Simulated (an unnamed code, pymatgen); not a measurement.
**From a powder pattern to the unit cell**

Radiation: neutrons of λ = 1.1545 Å. One phase. It contains Cr and Li.

The pattern is calculated, not measured: kinematic powder neutron diffraction, constant wavelength, bound coherent scattering lengths of natural elements, Lorentz factor 1/(sin² θ cos θ), nuclear scattering alone (pymatgen; no thermal factor). Listed are lines of intensity 2 or more between 0° and 65°.

| 2θ (°) | d (Å) | I |
| --- | --- | --- |
| 6.755 | 9.7983 | 100.0 |
| 13.533 | 4.8991 | 28.1 |
| 20.360 | 3.2661 | 18.7 |
| 30.209 | 2.2152 | 14.3 |
| 30.991 | 2.1607 | 37.3 |
| 33.235 | 2.0185 | 10.4 |
| 34.263 | 1.9597 | 2.2 |
| 36.705 | 1.8333 | 21.3 |
| 41.138 | 1.6430 | 14.5 |
| 41.401 | 1.6330 | 2.7 |
| 46.318 | 1.4678 | 24.0 |
| 48.711 | 1.3998 | 5.3 |
| 52.099 | 1.3145 | 3.4 |
| 54.152 | 1.2682 | 11.3 |
| 55.611 | 1.2375 | 12.1 |
| 57.987 | 1.1909 | 16.8 |
| 58.395 | 1.1833 | 8.7 |
| 62.821 | 1.1076 | 4.0 |
| 63.267 | 1.1006 | 10.9 |
| 64.596 | 1.0803 | 3.4 |

Q: What are the crystal system, the lattice parameters and the possible space groups?

A cell with hexagonal axes accounts for every line: 1/d² = 4(h² + hk + k²)/(3a²) + l²/c². Least squares over the listed lines gives 4/(3a²) = 0.203781 and 1/c² = 0.010416 Å⁻².

| 2θ (°) | 1/d² obs | hkl | 1/d² calc |
| --- | --- | --- | --- |
| 6.755 | 0.01042 | 001 | 0.01042 |
| 13.533 | 0.04166 | 002 | 0.04166 |
| 20.360 | 0.09374 | 003 | 0.09374 |
| 30.209 | 0.20378 | 100 | 0.20378 |
| 30.991 | 0.21420 | 101 | 0.21420 |
| 33.235 | 0.24544 | 102 | 0.24544 |
| 34.263 | 0.26040 | 005 | 0.26040 |
| 36.705 | 0.29752 | 103 | 0.29752 |
| 41.138 | 0.37044 | 104 | 0.37044 |
| 41.401 | 0.37498 | 006 | 0.37498 |
| 46.318 | 0.46418 | 105 | 0.46418 |
| 48.711 | 0.51039 | 007 | 0.51038 |
| 52.099 | 0.57875 | 106 | 0.57876 |
| 54.152 | 0.62176 | 111 | 0.62176 |
| 55.611 | 0.65301 | 112 | 0.65301 |
| 57.987 | 0.70508 | 113 | 0.70509 |
| 58.395 | 0.71416 | 107 | 0.71416 |
| 62.821 | 0.81513 | 200 | 0.81512 |
| 63.267 | 0.82554 | 201 | 0.82554 |
| 64.596 | 0.85680 | 202 | 0.85679 |

Cell: a = 2.5579 Å, c = 9.7983 Å; volume 55.5 Å³.

In the true structure no condition holds for general hkl: the lattice is primitive. The space group sets no further condition on zones or rows. Absences alone leave P3, P-3, P312, P321, P3m1, P31m, P-31m, P-3m1, P6, P-6, P6/m, P622, P6mm, P-6m2, P-62m and P6/mmm; intensities must choose among them.

The lines alone don't give the cell's content. In the model, 1 formula unit of Li3Cr fills the cell, 13.9 Å³ a site, density 2.18 g/cm³.

The pattern was computed from this structure, Li3Cr, P-6m2 (no. 187):

```
site  atom    x    y       z
  1a    Cr    0    0       0
  2h    Li  1/3  2/3  0.7657
  1b    Li    0    0     1/2
```

A made-up structure: cell and coordinates come from a PBEsol relaxation of a made-up starting structure.

Measured cost of the runs behind these results (Li3Cr), all on 4 threads of Intel Xeon Platinum 8259CL at 2.50GHz (Skylake/Cascade Lake), shared host:

| program | run | level | atoms | k-mesh | cutoff | wall time |
| --- | --- | --- | --- | --- | --- | --- |
| pymatgen | neutron powder pattern | – | – | – | – | 1.6 s |
| unnamed code | cell relaxation | PBEsol, spin-polarised | 4 | 11×11×3 | 420 eV | 46 s |

[Logs are printed without paths, hosts, clocks, repeated set-up lines and the standing remarks that a program may print on its own settings, such as how far it seeks lower states.]

[A formula made up here can match a known compound.]
